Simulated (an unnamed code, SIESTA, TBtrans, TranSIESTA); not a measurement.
# Al(111) with the stacking steps - + + -: electron transport

Which level of theory is enough for the transmission of Al(111) with the stacking steps - + + -? The current runs along the third cell vector; the first and last atoms are layers of the leads.

Main program and level: SIESTA 5.4.2, TranSIESTA 5.4.2, TBtrans 5.4.2 and the unnamed code; PBE, numerical atomic orbitals (DZP), PseudoDojo norm-conserving files converted to PSML; other levels are named step by step, in the first sound run; inputs show where later runs differ.

### 1. The structure

The cell holds 16 atoms: 16 Al. Cell: a = 2.857 Å, b = 2.857 Å, c = 37.320 Å, α = 90.0°, β = 90.0°, γ = 60.0°. Regions: left electrode layer, 3 atoms (3 Al); scattering region, 10 atoms (10 Al); right electrode layer, 3 atoms (3 Al). The structure's axis is c.

As a file:

```xyz
16
Lattice="2.8567 0.0000 0.0000 1.4284 2.4740 0.0000 0.0000 0.0000 37.3199" Properties=species:S:1:pos:R:3 pbc="T T T"
Al    0.0000    0.0000    1.1662
Al    1.4284    0.8247    3.4987
Al    2.8567    1.6493    5.8312
Al    0.0000    0.0000    8.1637
Al    1.4284    0.8247   10.4962
Al    2.8567    1.6493   12.8287
Al    1.4284    0.8247   15.1612
Al    2.8567    1.6493   17.4937
Al    0.0000    0.0000   19.8262
Al    2.8567    1.6493   22.1587
Al    0.0000    0.0000   24.4912
Al    1.4284    0.8247   26.8237
Al    2.8567    1.6493   29.1562
Al    0.0000    0.0000   31.4887
Al    1.4284    0.8247   33.8212
Al    2.8567    1.6493   36.1537
```

### 2. One principal layer of the lead

The half-infinite leads enter through self-energies, which come from the Hamiltonian of one bulk principal layer. This run also gives the lead's Fermi level, to which the junction is matched.

The input, ELEC.fdf:

```
SystemLabel ELEC
NumberOfAtoms 3
NumberOfSpecies 1
%block ChemicalSpeciesLabel
  1 13 Al
%endblock ChemicalSpeciesLabel
LatticeConstant 1.0 Ang
%block LatticeVectors
  2.856711 0.000000 0.000000
  1.428356 2.473985 0.000000
  0.000000 0.000000 6.997485
%endblock LatticeVectors
AtomicCoordinatesFormat Ang
%block AtomicCoordinatesAndAtomicSpecies
  0.000000 0.000000 1.166248 1
  1.428356 0.824662 3.498743 1
  2.856711 1.649323 5.831238 1
%endblock AtomicCoordinatesAndAtomicSpecies
XC.Functional GGA
XC.Authors PBE
PAO.BasisSize DZP
PAO.EnergyShift 0.01 Ry
PAO.SplitNorm 0.15
Mesh.Cutoff 250 Ry
ElectronicTemperature 300 K
Spin non-polarized
MaxSCFIterations 200
SCF.MustConverge true
SCF.DM.Tolerance 0.0001
SCF.H.Tolerance 0.001 eV
SCF.Mixer.Method Pulay
SCF.Mixer.Weight 0.05
SCF.Mixer.History 10
WriteMullikenPop 1
%block kgrid.MonkhorstPack
  10 0 0 0.0
  0 10 0 0.0
  0 0 14 0.0
%endblock kgrid.MonkhorstPack
Diag.ParallelOverK true
TS.HS.Save true
TS.DE.Save true
```

Launch:

```
> OMP_NUM_THREADS=1 mpirun -n 4 siesta ELEC.fdf > dzp.lead.out
```

The program printed:

```text
[set-up: chosen lines alone; mixer, timer, moment and ruler lines and repeats of a warning are left out throughout]
                           *  WELCOME TO SIESTA  *
reinit: Reading from file ELEC.fdf
reinit: System Label: ELEC
%block PAO.Basis                 # Define Basis set
# WARNING: This information might be incomplete!
Al                    2                    # Species label, number of l-shells
 n=3   0   2                         # n, l, Nzeta
   6.130      4.449
   1.000      1.000
 n=3   1   2 P   1                   # n, l, Nzeta, Polarization, NzetaPol
   7.969      5.883
   1.000      1.000
%endblock PAO.Basis
siesta: System type = bulk
initatomlists: Number of atoms, orbitals, and projectors:      3    39    54
redata: Spin configuration                          = none
redata: Mesh Cutoff                                 =   250.0000 Ry
redata: Max. number of SCF Iter                     =      200
Total number of electrons:     9.000000
siesta: k-grid: Number of k-points = 760
Attempting to read DM from file... Failed...
InitMesh: MESH = 24 x 24 x 72 = 41472
InitMesh: Mesh cutoff (required, used) =   250.000   260.094 Ry
[...]
iscf     Eharris(eV)        E_KS(eV)     FreeEng(eV)     dDmax    Ef(eV) dHmax(eV)
   scf:    1     -180.318969     -188.918706     -188.922115  1.649283 -4.521810  0.068800
   scf:    2     -188.919394     -188.919050     -188.922473  0.001821 -4.523601  0.065170
   scf:    3     -188.924782     -188.921995     -188.925636  0.031038 -4.556494  0.000703
   scf:    4     -188.922000     -188.921998     -188.925637  0.000237 -4.556341  0.000386
   scf:    5     -188.921997     -188.921998     -188.925637  0.000096 -4.556572  0.000046
SCF Convergence by DM+H criterion
max |DM_out - DM_in|         :     0.0000958311
max |H_out - H_in|      (eV) :     0.0000460933
SCF cycle converged after 5 iterations
[...]
siesta: E_KS(eV) =             -188.9220
[...]
Max    0.000001    constrained
[...]
siesta: Final energy (eV):
siesta:  Band Struct. =     -82.033677
siesta:       Kinetic =      69.323179
siesta:       Hartree =       0.282152
siesta:         Edftu =       0.000000
siesta:       Eso     =       0.000000
siesta:    Ext. field =       0.000000
siesta:         Exch. =     -75.419854
siesta:         Corr. =     -12.986042
siesta:     Bulk bias =       0.000000
siesta:   Exch.-corr. =     -88.405896
siesta:  Ion-electron =     -63.379743
siesta:       Ion-ion =    -106.741689
siesta:       Ekinion =       0.000000
siesta: D3 dispersion =       0.000000
siesta:         Total =    -188.921998
siesta:         Fermi =      -4.556572
[...]
WARNING: BASIS_ENTHALPY and BASIS_HARRIS_ENTHALPY files are deprecated. They will be removed in future releases.
[...]
Mulliken Atomic Populations:
Atom #   charge [q] valence [e]  Species
     1     0.000000    3.000000  Al
     2    -0.000000    3.000000  Al
     3    -0.000000    3.000000  Al
--------------------
 Total    -0.000000
[...]
Job completed
Job completed
```

Run time: 8 s. Hardware: 4 MPI ranks of Arm Neoverse V2, shared host; peak memory 0.68 GiB.

This step gave:

* free energy: -188.9256 eV
* Fermi energy: -4.557 eV
* orbitals: 39
* largest coupling past the next principal layer: 1.08e-7 eV

SIESTA lists orbital radii in bohr. The longest on the lead's atoms, 7.97 bohr, is 4.22 Å, so two such orbitals overlap up to 8.43 Å; the nearest atoms of layers two apart are 9.47 Å apart. The projectors of the pseudopotentials let the Hamiltonian reach a little farther than the overlap.

The open system couples each principal layer to its neighbours alone. The stored Hamiltonian's elements past the next layer are 1.1e-7 eV at most, small enough to leave out.

### 3. The junction at zero bias, case PBE, DZP

This step: PBE, numerical atomic orbitals (DZP), PseudoDojo norm-conserving files converted to PSML; open system by non-equilibrium Green functions (TranSIESTA 5.4.2).

Now the junction itself. A periodic cycle gives a start, then the density is found from Green functions with open boundaries, summed on a complex contour that starts below the deepest valence shell.

The input, DEV.fdf:

```
SystemLabel DEV
NumberOfAtoms 16
NumberOfSpecies 1
%block ChemicalSpeciesLabel
  1 13 Al
%endblock ChemicalSpeciesLabel
LatticeConstant 1.0 Ang
%block LatticeVectors
  2.856711 0.000000 0.000000
  1.428356 2.473985 0.000000
  0.000000 0.000000 37.319921
%endblock LatticeVectors
AtomicCoordinatesFormat Ang
%block AtomicCoordinatesAndAtomicSpecies
  0.000000 0.000000 1.166248 1
  1.428356 0.824662 3.498743 1
  2.856711 1.649323 5.831238 1
  0.000000 0.000000 8.163733 1
  1.428356 0.824662 10.496228 1
  2.856711 1.649323 12.828723 1
  1.428356 0.824662 15.161218 1
  2.856711 1.649323 17.493713 1
  0.000000 0.000000 19.826208 1
  2.856711 1.649323 22.158703 1
  0.000000 0.000000 24.491198 1
  1.428356 0.824662 26.823694 1
  2.856711 1.649323 29.156189 1
  0.000000 0.000000 31.488684 1
  1.428356 0.824662 33.821179 1
  2.856711 1.649323 36.153674 1
%endblock AtomicCoordinatesAndAtomicSpecies
XC.Functional GGA
XC.Authors PBE
PAO.BasisSize DZP
PAO.EnergyShift 0.01 Ry
PAO.SplitNorm 0.15
Mesh.Cutoff 250 Ry
ElectronicTemperature 300 K
Spin non-polarized
MaxSCFIterations 200
SCF.MustConverge true
SCF.DM.Tolerance 0.002
SCF.H.Tolerance 0.03 eV
TS.SCF.DM.Tolerance 0.0001
TS.SCF.H.Tolerance 2.205e-04 Ry
SCF.Mixer.Method Pulay
SCF.Mixer.Weight 0.05
SCF.Mixer.History 10
WriteMullikenPop 1
%block kgrid.MonkhorstPack
  10 0 0 0.0
  0 10 0 0.0
  0 0 2 0.0
%endblock kgrid.MonkhorstPack
%block TS.Elecs
  Left
  Right
%endblock TS.Elecs
%block TS.Elec.Left
  HS ELEC.TSHS
  DM-init bulk
  chemical-potential Left
  semi-inf-direction -A3
  electrode-position 1
  bulk true
  Eta 0.0001 eV
  Out-of-core true
  tbt.Out-of-core false
%endblock TS.Elec.Left
%block TS.Elec.Right
  HS ELEC.TSHS
  DM-init bulk
  chemical-potential Right
  semi-inf-direction +A3
  electrode-position end -1
  bulk true
  Eta 0.0001 eV
  Out-of-core true
  tbt.Out-of-core false
%endblock TS.Elec.Right
%block TS.ChemPots
  Left
  Right
%endblock TS.ChemPots
%block TS.ChemPot.Left
  mu V/2
  contour.eq
    begin
      C-Left
      T-Left
    end
%endblock TS.ChemPot.Left
%block TS.Contour.C-Left
  part circle
  from -30.0 eV + V/2 to -10 kT + V/2
  points 25
  method g-legendre
%endblock TS.Contour.C-Left
%block TS.Contour.T-Left
  part tail
  from prev to inf
  points 10
  method g-fermi
%endblock TS.Contour.T-Left
%block TS.ChemPot.Right
  mu -V/2
  contour.eq
    begin
      C-Right
      T-Right
    end
%endblock TS.ChemPot.Right
%block TS.Contour.C-Right
  part circle
  from -30.0 eV - V/2 to -10 kT - V/2
  points 25
  method g-legendre
%endblock TS.Contour.C-Right
%block TS.Contour.T-Right
  part tail
  from prev to inf
  points 10
  method g-fermi
%endblock TS.Contour.T-Right
TS.Elecs.Neglect.Principal true
TS.Contours.Eq.Pole 2.5 eV
%block TS.Contours.nEq
  neq
%endblock TS.Contours.nEq
%block TS.Contour.nEq.neq
  part line
  from -|V|/2 - 5 kT to |V|/2 + 5 kT
  delta 0.02 eV
  method mid-rule
%endblock TS.Contour.nEq.neq
Diag.ParallelOverK true
SaveElectrostaticPotential true
DM.UseSaveDM true
SolutionMethod transiesta
TS.Voltage 0 eV
TS.SCF.dQ.Converge false
TS.Contours.nEq.Eta 0.005 eV
```

Launch:

```
> OMP_NUM_THREADS=1 mpirun -n 4 siesta DEV.fdf > dzp.scf0.out
```

The program printed:

```text
[set-up: chosen lines alone; mixer, timer, moment and ruler lines and repeats of a warning are left out throughout]
                           *  WELCOME TO SIESTA  *
reinit: Reading from file DEV.fdf
reinit: System Label: DEV
# WARNING: This information might be incomplete!
siesta: System type = bulk
initatomlists: Number of atoms, orbitals, and projectors:     16   208   288
redata: Spin configuration                          = none
redata: Mesh Cutoff                                 =   250.0000 Ry
redata: Max. number of SCF Iter                     =      200
Total number of electrons:    48.000000
siesta: k-grid: Number of k-points = 116
Electrode: Left has very few k-points in the semi-infinite direction, at least 20 is recommended.
ts: Voltage                                         =    0.0000 Volts
ts: Electronic temperature                          =  300.000000 K
ts: Solution method                                 =    BTD
ts:           >> Electrodes <<
ts: >> Left
ts:   Semi-infinite direction for electrode         = negative wrt. E3
ts:   Chemical shift                                =    0.000000 eV
ts:   Electronic temperature                        =  300.000000 K
ts:   Bulk H, S in electrode region                 =    T
ts: >> Right
ts:   Semi-infinite direction for electrode         = positive wrt. E3
ts:   Chemical shift                                =    0.000000 eV
ts:   Electronic temperature                        =  300.000000 K
ts:   Bulk H, S in electrode region                 =    T
ts:            >> Residual contour <<
ts:    Number of poles                              =   16
ts:          >> Equilibrium contour <<
 Left principal cell is extending out with 384 elements:
    Atom 3 connects with atom 1
    Orbital 37 connects with orbital 11
    Hamiltonian value: |H(37,6368)|@R=2 =  0.108E-06 eV
    Overlap          :  S(37,6368)|@R=2 =   0.00
 Right principal cell is extending out with 384 elements:
    Atom 1 connects with atom 3
    Orbital 11 connects with orbital 37
    Hamiltonian value: |H(11,9826)|@R=-2 =  0.108E-06 eV
    Overlap          :  S(11,9826)|@R=-2 =   0.00
Attempting to read DM, EDM from TSDE file... Failed...
Attempting to read DM from file... Failed...
transiesta: Initialization run using siesta
InitMesh: MESH = 24 x 24 x 360 = 207360
InitMesh: Mesh cutoff (required, used) =   250.000   257.173 Ry
[...]
iscf     Eharris(eV)        E_KS(eV)     FreeEng(eV)     dDmax    Ef(eV) dHmax(eV)
   scf:    1     -959.700157    -1006.875730    -1006.894788  1.661292 -4.574204 14.609642
   scf:    2     -886.554376     -970.241693     -970.258772  0.021750 -4.275232118.932675
   scf:    3    -1011.899851    -1007.322842    -1007.342205  0.021947 -4.552771  7.951721
   scf:    4    -1007.533208    -1007.480366    -1007.499640  0.001757 -4.559899  2.283022
   scf:    5    -1007.484148    -1007.482554    -1007.501912  0.004568 -4.595506  2.238970
   scf:    6    -1007.516426    -1007.503017    -1007.522737  0.019883 -4.784093  0.898955
   scf:    7    -1007.503175    -1007.504066    -1007.523814  0.001859 -4.801968  0.782370
   scf:    8    -1007.503735    -1007.504598    -1007.524391  0.003970 -4.842535  0.636042
   scf:    9    -1007.506369    -1007.505592    -1007.525381  0.000144 -4.844669  0.408352
   scf:   10    -1007.503252    -1007.505697    -1007.525474  0.001283 -4.860082  0.381013
   scf:   11    -1007.506318    -1007.506041    -1007.525820  0.000143 -4.858195  0.251672
   scf:   12    -1007.506205    -1007.506296    -1007.526074  0.000150 -4.856030  0.031663
   scf:   13    -1007.506313    -1007.506316    -1007.526097  0.000050 -4.856685  0.008225
SCF Convergence by DM+H criterion
max |DM_out - DM_in|         :     0.0000500370
max |H_out - H_in|      (eV) :     0.0082254054
SCF cycle converged after 13 iterations
[...]
*  WELCOME TO TRANSIESTA  *
[...]
transiesta: Initializing bulk DM in electrodes.
[...]
transiesta: Charge distribution, target =     48.00000
Total charge                  [Q]  :     47.99889
Device                        [D]  :     29.03087
Left                          [E1] :     8.03303
Left                 / device [C1] :     0.96980
Right                         [E2] :     8.03303
Right                / device [C2] :     0.96519
Other                         [O]  :      0.96697
Excess charge                [dQ]  : -1.10873E-03
ts-q:         D        E1        C1        E2        C2         dQ
ts-q:    28.925     8.033     0.859     8.033     0.799 -0.385E+00
[...]
iscf     Eharris(eV)        E_KS(eV)     FreeEng(eV)     dDmax    Ef(eV) dHmax(eV)
ts-scf:    1    -1187.958087    -1193.877174    -1193.877174  0.070708 -4.856685 14.310224
ts-q:    27.992     8.033     1.145     8.033     1.200 -0.630E+00
ts-scf:    2     -853.835082    -1097.405542    -1097.405542  1.363017 -4.856685163.052259
ts-q:    30.041     8.033     1.203     8.033     1.204  0.148E+01
ts-scf:    3    -1263.348807    -1176.141192    -1176.141192  1.026743 -4.856685 85.560679
ts-q:    29.975     8.033     1.189     8.033     1.207  0.140E+01
ts-scf:    4    -1188.208404    -1188.259267    -1188.259267  0.764292 -4.856685 64.471061
ts-q:    29.208     8.033     1.010     8.033     1.100  0.350E+00
ts-scf:    5    -1195.498848    -1201.895323    -1201.895323  0.797320 -4.856685 13.738279
ts-q:    29.170     8.033     1.037     8.033     1.053  0.292E+00
ts-scf:    6    -1202.058199    -1202.303859    -1202.303859  0.033200 -4.856685 10.743348
ts-q:    29.091     8.033     0.997     8.033     1.010  0.131E+00
ts-scf:    7    -1199.509786    -1201.177181    -1201.177181  0.022087 -4.856685  4.923169
ts-q:    29.083     8.033     0.994     8.033     1.005  0.115E+00
ts-scf:    8    -1200.892219    -1201.048720    -1201.048720  0.002336 -4.856685  4.378017
ts-q:    29.045     8.033     0.979     8.033     0.982  0.395E-01
ts-scf:    9    -1199.485187    -1200.327045    -1200.327045  0.011902 -4.856685  1.471828
ts-q:    29.031     8.033     0.973     8.033     0.968  0.441E-02
ts-scf:   10    -1199.538944    -1199.946396    -1199.946396  0.006021 -4.856685  0.221915
ts-q:    29.023     8.033     0.964     8.033     0.961 -0.191E-01
ts-scf:   11    -1199.390484    -1199.672028    -1199.672028  0.003605 -4.856685  0.602338
ts-q:    29.025     8.033     0.970     8.033     0.963 -0.966E-02
ts-scf:   12    -1199.892976    -1199.782823    -1199.782823  0.002234 -4.856685  0.342464
ts-q:    29.026     8.033     0.972     8.033     0.965 -0.351E-02
ts-scf:   13    -1199.929619    -1199.855690    -1199.855690  0.000982 -4.856685  0.307171
ts-q:    29.027     8.033     0.971     8.033     0.966 -0.332E-02
ts-scf:   14    -1199.855363    -1199.855745    -1199.855745  0.000933 -4.856685  0.106986
ts-q:    29.029     8.033     0.971     8.033     0.968  0.500E-03
ts-scf:   15    -1199.946937    -1199.900964    -1199.900964  0.000987 -4.856685  0.064490
ts-q:    29.028     8.033     0.970     8.033     0.967 -0.182E-02
ts-scf:   16    -1199.848298    -1199.874956    -1199.874956  0.000337 -4.856685  0.021778
ts-q:    29.028     8.033     0.971     8.033     0.967 -0.676E-03
ts-scf:   17    -1199.900237    -1199.887451    -1199.887451  0.000185 -4.856685  0.025364
ts-q:    29.028     8.033     0.971     8.033     0.967 -0.144E-02
ts-scf:   18    -1199.870242    -1199.878948    -1199.878948  0.000172 -4.856685  0.010208
ts-q:    29.028     8.033     0.971     8.033     0.967 -0.129E-02
ts-scf:   19    -1199.882371    -1199.880640    -1199.880640  0.000046 -4.856685  0.002499
SCF Convergence by DM+H criterion
max |DM_out - DM_in|         :     0.0000461732
max |H_out - H_in|      (eV) :     0.0024991886
     Q(TS) - Q(dev)          :    -0.0012857454
SCF cycle converged after 19 iterations
[...]
siesta: E_KS(eV) =            -1007.4639
[...]
Max    0.232651    constrained
[...]
Max    0.062057    constrained
[...]
transiesta: Charge distribution, target =     48.00000
Total charge                  [Q]  :     47.99871
Device                        [D]  :     29.02779
Left                          [E1] :     8.03303
Left                 / device [C1] :     0.97066
Right                         [E2] :     8.03303
Right                / device [C2] :     0.96723
Other                         [O]  :      0.96697
Excess charge                [dQ]  : -1.28575E-03
[...]
siesta: Final energy (eV):
siesta:  Band Struct. =    -449.857004
siesta:       Kinetic =     369.699184
siesta:       Hartree =     -10.972406
siesta:         Edftu =       0.000000
siesta:       Eso     =       0.000000
siesta:    Ext. field =       0.000000
siesta:         Exch. =    -402.230579
siesta:         Corr. =     -69.263519
siesta:     Bulk bias =       0.000000
siesta:   Exch.-corr. =    -471.494098
siesta:  Ion-electron =    -325.419736
siesta:       Ion-ion =    -569.276845
siesta:       Ekinion =       0.000000
siesta: D3 dispersion =       0.000000
siesta:         Total =   -1007.463901
ts:         E-dN  =       0.000000
ts:     Band Stru =    -290.984880
ts:       Kinetic =     236.824473
ts:      Ion-elec =    -384.961764
ts:         Total =   -1199.880640
siesta:         Fermi =      -4.856685
siesta: Atomic forces (eV/Ang):
siesta:      1   -0.000000    0.000000    0.001886
siesta:      2   -0.000001   -0.000000   -0.001704
siesta:      3    0.000000   -0.000001   -0.232651
siesta:      4    0.000000    0.000001    0.048716
siesta:      5   -0.000001   -0.000001   -0.038943
siesta:      6    0.000002    0.000002   -0.037143
siesta:      7   -0.000002   -0.000002    0.062057
siesta:      8    0.000000    0.000001   -0.000804
siesta:      9    0.000001    0.000001   -0.061104
siesta:     10   -0.000001   -0.000001    0.035587
siesta:     11   -0.000000    0.000000    0.039728
siesta:     12   -0.000000   -0.000001   -0.043165
siesta:     13    0.000000    0.000001    0.002288
siesta:     14    0.000000   -0.000001    0.227121
siesta:     15   -0.000001   -0.000000    0.000179
siesta:     16    0.000000    0.000001   -0.002038
siesta: ----------------------------------------
siesta:    Tot   -0.000000   -0.000000    0.000011
[...]
WARNING: BASIS_ENTHALPY and BASIS_HARRIS_ENTHALPY files are deprecated. They will be removed in future releases.
[...]
Mulliken Atomic Populations:
Atom #   charge [q] valence [e]  Species
     1     0.000004    2.999996  Al
     2     0.000171    2.999829  Al
     3    -0.002023    3.002023  Al
     4     0.011078    2.988922  Al
     5     0.012836    2.987164  Al
     6    -0.022883    3.022883  Al
     7    -0.011390    3.011390  Al
     8     0.025635    2.974365  Al
     9    -0.011362    3.011362  Al
    10    -0.022826    3.022826  Al
    11     0.012676    2.987324  Al
    12     0.010307    2.989693  Al
    13    -0.000809    3.000809  Al
    14    -0.000125    3.000125  Al
    15    -0.000004    3.000004  Al
    16     0.000001    2.999999  Al
--------------------
 Total     0.001286
[...]
Job completed
Job completed
```

It took 1.9 min on 4 MPI ranks; peak memory 1.1 GiB.

This step gave:

```yaml
orbitals: 208
excess_charge_of_the_open_region: -0.00129 e
```

The open region is not held to a fixed charge; it ends 0.0013 electron under neutrality, which is small.

(Part 1 of 4 ends here.)

[Logs are printed without paths, hosts, clocks, repeated set-up lines and the standing remarks that a program may print on its own settings, such as how far it seeks lower states.]

[Hosts, paths, dates, database ids (printed as entryN), source tags and the programs' standing remarks are cut or masked in the printed files.]

[The hand estimate by Mott's formula is printed only where it lies within 25 % of the full integral.]
